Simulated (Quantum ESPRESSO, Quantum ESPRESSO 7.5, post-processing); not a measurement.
# stanene, 1 layer: a series in the field along the normal

What law, if any, do the results for stanene, 1 layer follow against the field along the normal?

Calculated with Quantum ESPRESSO 7.5; plane-wave DFT, PBE, GBRV ultrasoft pseudopotentials (geometry by pw.x at PBE-D3(BJ), GBRV ultrasoft).

Report form: the programs' logs are mostly left out.

**1. The starting structure**

The cell holds 2 atoms: 2 Sn. Cell: a = 4.670 Å, b = 4.670 Å, c = 17.850 Å, α = 90.0°, β = 90.0°, γ = 120.0°. It derives from Sn. Vacuum lies along c.

Set-up: Cell and atoms are relaxed without a field with a D3(BJ) correction and then held. Sawtooth field with dipole correction, 17 Å of vacuum in the starting cell, Fermi-Dirac smearing of 0.002 Ry; bands along a path at each field.

Members -0.05, 0.1, -0.1, 0.2, -0.2, 0.3 and -0.3 took the same steps and show in the table alone.

**2. Variable-cell relaxation of the reference**

What the set-up leaves free in this member is relaxed.

Input file ref.relax.in:

```
&control
  prefix = 'ref.relax'
  outdir = './out'
  pseudo_dir = './pseudo'
  nstep = 80
  forc_conv_thr = 0.0004
  calculation = 'vc-relax'
  etot_conv_thr = 1e-06
/
&system
  ibrav = 0
  nat = 2
  ntyp = 1
  ecutwfc = 50
  ecutrho = 250
  vdw_corr = 'grimme-d3'
  dftd3_version = 4
  occupations = 'smearing'
  smearing = 'fd'
  degauss = 0.004
/
&electrons
  conv_thr = 1e-09
  mixing_beta = 0.4
  electron_maxstep = 120
  mixing_mode = 'plain'
/
&ions
/
&cell
  cell_dofree = '2Dxy'
  press_conv_thr = 0.3
/
ATOMIC_SPECIES
  Sn  118.7100  sn_pbe_v1.4.uspp.F.UPF
CELL_PARAMETERS angstrom
  4.67000000000000 0.00000000000000 0.00000000000000
  -2.33500000000000 4.04433863567333 0.00000000000000
  0.00000000000000 0.00000000000000 17.85000000000000
ATOMIC_POSITIONS crystal
  Sn  0.666666666700 0.333333333300 0.476190476190
  Sn  0.333333333300 0.666666666700 0.523809523810
K_POINTS automatic
  6 6 1 0 0 0
```

Run with:

```console
$ OMP_NUM_THREADS=1 mpirun -n 4 pw.x -nk 2 -in ref.relax.in > ref.relax.out
```

It took 3.8 min on 4 MPI ranks of Intel Xeon Platinum 8259CL at 2.50GHz (Skylake/Cascade Lake), shared host; peak memory 0.86 GiB.

The steps of the relaxation:

```csv
step,energy less that of the first step (eV),largest force (eV/Å),volume (Å³)
1,0.0000,0.0133,337.13
2,-0.0019,0.0206,336.54
3,-0.0038,0.0216,335.89
4,-0.0066,0.0270,334.91
5,-0.0104,0.0348,333.45
6,-0.0151,0.0452,331.27
7,-0.0203,0.0602,328.00
8,-0.0235,0.0888,323.13
9,-0.0238,0.0853,322.64
10,-0.0244,0.0769,322.15
11,-0.0251,0.0630,321.61
12,-0.0259,0.0423,320.88
13,-0.0266,0.0137,319.65
14,-0.0266,0.0046,318.81
15,-0.0267,0.0002,318.98
16,0.0134,0.0003,318.98
```

```csv
cell as run,before,after,change
a (Å),4.670,4.543,-2.7 %
b (Å),4.670,4.543,-2.7 %
```

The atoms that moved most (Å, along periodic axes as changes of fractional coordinates times the final cell, across vacuum about the mean position):

```csv
atom,dx,dy,dz,length
Sn1,0.000,0.000,-0.059,0.059
Sn2,0.000,0.000,0.059,0.059
```

The relaxed structure:

```xyz
2
Lattice="4.5425 0.0000 0.0000 -2.2713 3.9340 0.0000 0.0000 0.0000 17.8500" Properties=species:S:1:pos:R:3
Sn    2.2713    1.3113    8.4410
Sn    0.0000    2.6226    9.4090
```

 The last row is no step: it is a fresh SCF in the final cell with a new plane-wave basis, +40 meV from the row before, a sign that the cell is biased by the basis (Pulay stress).

This step gave:

```
free energy             : -4332.6721 eV
energy at zero smearing : -4332.6673 eV
Fermi energy            : -1.726 eV
```

**3. Ground state, 0 V/Å**

The self-consistent run of this member.

Level of this step: plane-wave DFT, PBE, GBRV ultrasoft pseudopotentials (Quantum ESPRESSO 7.5).

Input file m0.scf.in:

```
&control
  prefix = 'm0.scf'
  outdir = './out'
  pseudo_dir = './pseudo'
  calculation = 'scf'
  tprnfor = .true.
  tefield = .true.
  dipfield = .true.
/
&system
  ibrav = 0
  nat = 2
  ntyp = 1
  ecutwfc = 40
  ecutrho = 200
  occupations = 'smearing'
  smearing = 'fd'
  degauss = 0.002
  edir = 3
  emaxpos = 0.97
  eopreg = 0.04
  eamp = 0.0
  nbnd = 20
/
&electrons
  conv_thr = 1e-09
  mixing_beta = 0.4
  electron_maxstep = 120
  mixing_mode = 'plain'
/
ATOMIC_SPECIES
  Sn  118.7100  sn_pbe_v1.4.uspp.F.UPF
CELL_PARAMETERS angstrom
  4.54253599500000 0.00000000000000 0.00000000000000
  -2.27126799800000 3.93395156900000 0.00000000000000
  0.00000000000000 0.00000000000000 17.85000000000000
ATOMIC_POSITIONS crystal
  Sn  0.666666666700 0.333333333300 0.472887753900
  Sn  0.333333333300 0.666666666700 0.527112246100
K_POINTS automatic
  6 6 1 0 0 0
```

Run with:

```console
$ OMP_NUM_THREADS=1 mpirun -n 4 pw.x -nk 2 -in m0.scf.in > m0.scf.out
```

Wall time 27 s (4 MPI ranks); peak memory 0.63 GiB.

This step gave:

- free energy: -4332.1635 eV
- energy at zero smearing: -4332.1620 eV
- Fermi energy: -1.758 eV
- dipole along the normal: -4.16e-5 e·Å
- valence top, on the run's zero: -1.714 eV
- conduction bottom, on the run's zero: -1.823 eV

By band count these two levels touch or overlap: there is no gap, and they are no band edges.

**4. Electrostatic potential, 0 V/Å**

plot_num = 11 writes the bare and Hartree potential, from which vacuum levels or, in a crystal, the mean potential are read.

Input file m0.pot.in:

```
&inputpp
  prefix = 'm0.scf'
  outdir = './out'
  filplot = 'm0.pot.dat'
  plot_num = 11
/
```

Run with:

```console
$ OMP_NUM_THREADS=1 mpirun -n 4 pp.x -in m0.pot.in > m0.pot.out
```

It took 1.6 s on 4 MPI ranks; peak memory 0.12 GiB.

Read from the output:

- work function of the upper face: 4.281 eV
- slope of the potential above: 8.38e-5 eV/Å
- upper vacuum line continued to the top atoms, over the Fermi level: 4.281 eV
- work function of the lower face: 4.281 eV
- slope of the potential below: -6.96e-5 eV/Å
- lower vacuum line continued to the bottom atoms, over the Fermi level: 4.280 eV

Electrostatic potential energy of an electron, with the sawtooth; zero at the Fermi level. Table of potential energy, planar mean by z:

```csv
z (Å),"potential energy, planar mean (eV)"
0,4.28
1,4.28
2,4.28
3,4.28
4,4.28
5,4.28
6,4.21
7,3.44
8,-4.50
9,-10.6
10,-2.58
11,3.71
12,4.24
13,4.28
14,4.28
15,4.28
16,4.28
17,4.28
```

**5. Bands along a path, 0 V/Å**

Bands along a path place the edges.

m0.bands.in, as its differences from the input of step 3:

```diff
@@ -1,7 +1,6 @@
 &control
-  prefix = 'm0.scf'
+  prefix = 'm0.bands'
   outdir = './out'
   pseudo_dir = './pseudo'
-  calculation = 'scf'
-  tprnfor = .true.
+  calculation = 'bands'
   tefield = .true.
@@ -25,6 +24,6 @@
 &electrons
-  conv_thr = 1e-09
+  conv_thr = 1e-07
   mixing_beta = 0.4
   electron_maxstep = 120
-  mixing_mode = 'plain'
+  mixing_mode = 'local-TF'
 /
@@ -39,3 +38,7 @@
   Sn  0.333333333300 0.666666666700 0.527112246100
-K_POINTS automatic
-  6 6 1 0 0 0
+K_POINTS crystal_b
+4
+  0.0000000000 0.0000000000 0.0000000000 10
+  0.5000000000 0.0000000000 0.0000000000 10
+  0.3333333333 0.3333333333 0.0000000000 10
+  0.0000000000 0.0000000000 0.0000000000 1
```

Run with:

```console
$ cp -r out/m0.scf.save out/m0.bands.save
$ cp out/m0.scf.xml out/m0.bands.xml
$ OMP_NUM_THREADS=1 mpirun -n 4 pw.x -nk 4 -in m0.bands.in > m0.bands.out
```

The job ended after 26 s (4 MPI ranks; peak memory 0.39 GiB; 1.7 min of CPU time).

Band numbers count within the set of bands kept for display. The electronic bands at the labelled points (eV, zero at the Fermi level; # counts the bands kept):

```csv
point,#1,#2,#3,#4,#5,#6,#7,#8
Γ,-9.39,-3.26,0.04,0.04,0.87,1.83,3.49,3.49
halfway,-8.82,-4.20,-1.62,-0.77,1.52,2.09,3.99,4.68
M,-7.69,-6.12,-1.30,-1.07,0.50,1.83,4.50,5.51
halfway,-7.48,-6.26,-2.23,-0.64,0.41,3.19,4.10,5.10
K,-6.85,-6.85,-2.74,-0.07,-0.07,3.63,5.26,5.26
halfway,-8.64,-4.51,-1.48,-1.38,1.53,3.15,3.42,4.72
Γ,-9.39,-3.26,0.04,0.04,0.87,1.83,3.49,3.49
```

By band count these two levels touch or overlap: there is no gap, and they are no band edges.

**6. Self-consistent run, 0.05 V/Å**

m1.scf.in, as its differences from the input of step 3:

```diff
@@ -1,3 +1,3 @@
 &control
-  prefix = 'm0.scf'
+  prefix = 'm1.scf'
   outdir = './out'
@@ -21,3 +21,3 @@
   eopreg = 0.04
-  eamp = 0.0
+  eamp = 0.00097235
   nbnd = 20
@@ -29,2 +29,3 @@
   mixing_mode = 'plain'
+  startingpot = 'file'
 /
```

Run with:

```console
$ cp -r out/m0.scf.save out/m1.scf.save
$ OMP_NUM_THREADS=1 mpirun -n 4 pw.x -nk 2 -in m1.scf.in > m1.scf.out
```

It took 23 s on 4 MPI ranks; peak memory 0.63 GiB; 90 s of CPU time.

Read from the output:

| Quantity | Value |
| --- | --- |
| free energy | -4332.1640 eV |
| energy at zero smearing | -4332.1625 eV |
| Fermi energy | -1.751 eV |
| dipole along the normal | 0.01932 e·Å |
| valence top, on the run's zero | -1.707 eV |
| conduction bottom, on the run's zero | -1.813 eV |

By band count these two levels touch or overlap: there is no gap, and they are no band edges.

**7. Ground state, 0.4 V/Å**

m9.scf.in, as its differences from the input of step 6:

```diff
@@ -1,3 +1,3 @@
 &control
-  prefix = 'm1.scf'
+  prefix = 'm9.scf'
   outdir = './out'
@@ -21,3 +21,3 @@
   eopreg = 0.04
-  eamp = 0.00097235
+  eamp = 0.00777876
   nbnd = 20
```

Run with:

```console
$ cp -r out/m0.scf.save out/m9.scf.save
$ OMP_NUM_THREADS=1 mpirun -n 4 pw.x -nk 2 -in m9.scf.in > m9.scf.out
```

It took 33 s on 4 MPI ranks; peak memory 0.39 GiB.

This step gave:

```
free energy                          : -4332.1946 eV
energy at zero smearing              : -4332.1930 eV
Fermi energy                         : -1.710 eV
dipole along the normal              : 0.1554 e·Å
valence top, on the run's zero       : -1.670 eV
conduction bottom, on the run's zero : -1.757 eV
```

By band count these two levels touch or overlap: there is no gap, and they are no band edges.

**8. Ground state, -0.4 V/Å**

m10.scf.in, as its differences from the input of step 7:

```diff
@@ -1,3 +1,3 @@
 &control
-  prefix = 'm9.scf'
+  prefix = 'm10.scf'
   outdir = './out'
@@ -21,3 +21,3 @@
   eopreg = 0.04
-  eamp = 0.00777876
+  eamp = -0.00777876
   nbnd = 20
```

Run with:

```console
$ cp -r out/m0.scf.save out/m10.scf.save
$ OMP_NUM_THREADS=1 mpirun -n 4 pw.x -nk 2 -in m10.scf.in > m10.scf.out
```

Run time: 33 s. Hardware: 4 MPI ranks; peak memory 0.38 GiB; 2.2 min of CPU time.

This step gave:

| Property | Result |
| --- | --- |
| Fermi energy | -1.822 eV |
| dipole along the normal | -0.1554 e·Å |
| valence top, on the run's zero | -1.782 eV |
| conduction bottom, on the run's zero | -1.868 eV |

By band count these two levels touch or overlap: there is no gap, and they are no band edges.

**9. The series side by side**

The series in one table, energies over the lowest:

```csv
the field along the normal,dipole (e Å),gap along the path (eV),"upper vacuum line at the top atoms, over the zero (eV)","lower vacuum line at the bottom atoms, over the zero (eV)",energy (eV)
-0.4 V/Å,-0.1554,-0.08694,4.886,3.701,0.0000
-0.3 V/Å,-0.1164,-0.09222,4.731,3.844,0.0136
-0.2 V/Å,-0.07761,-0.0976,4.579,3.988,0.0233
-0.1 V/Å,-0.03875,-0.1031,4.429,4.134,0.0291
-0.05 V/Å,-0.01932,-0.1058,4.354,4.207,0.0306
0 V/Å,-4.164e-05,-0.1087,4.281,4.28,0.0311
0.05 V/Å,0.01932,-0.1058,4.207,4.354,0.0306
0.1 V/Å,0.03877,-0.1031,4.134,4.429,0.0291
0.2 V/Å,0.07761,-0.09761,3.988,4.58,0.0233
0.3 V/Å,0.1165,-0.09224,3.843,4.732,0.0136
0.4 V/Å,0.1554,-0.0869,3.701,4.886,0.0000
```

**10. The arithmetic**

4πα/A = 180.95 × 0.3873 e Å²/V / 17.870 Å² = 3.92 Å.

In linear response the energy changes by −(p₀ + p)E/2: at 0.2 V/Å, −(-0.0000 + 0.0776) × 0.2/2 = -0.0078 eV; the runs give -0.0078 eV.

**11. What came out**

```yaml
4pi_alpha_a_from_the_weak_fields: 3.92 Å
gap_along_the_path_at_minus_0p4_v_a_and_at_0p4_v_a: -0.09, -0.09 eV
upper_vacuum_line_at_the_top_atoms_over_the_zero_at_minus_0p4_v_a_and_at_0p4_v_a: 4.89, 3.70 eV
lower_vacuum_line_at_the_bottom_atoms_over_the_zero_at_minus_0p4_v_a_and_at_0p4_v_a: 3.70, 4.89 eV
```

The series holds 11 members; 4πα/A from the weak fields: 3.92 Å (PBE, GBRV ultrasoft). The strongest fields leave the weak-field line by 0.3 % of the induced dipole. From -0.4 V/Å to 0.4 V/Å the gap along the path goes from -0.09 to -0.09 eV by way of -0.11 at 0 V/Å. From -0.4 V/Å to 0.4 V/Å the upper vacuum line at the top atoms, over the zero falls from 4.89 to 3.70 eV. From -0.4 V/Å to 0.4 V/Å the lower vacuum line at the bottom atoms, over the zero rises from 3.70 to 4.89 eV. At every member the bands touch or overlap (a gap of zero or below by band count): the sheet is a semimetal or metal there, levels over a valence top are left blank, and fits across such a change are rough. Ions are held; semilocal gaps are too small; in strong fields empty levels can belong to the vacuum.

[Logs are printed without paths, hosts, clocks, repeated set-up lines and the standing remarks that a program may print on its own settings, such as how far it seeks lower states.]

[Hosts, paths, dates, database ids (printed as entryN), source tags and the programs' standing remarks are cut or masked in the printed files.]

[Maps of the electrostatic potential energy from the unnamed code leave out the sawtooth potential of an applied field or a dipole correction, so their vacuum need not be flat; planar profiles and work functions include it.]
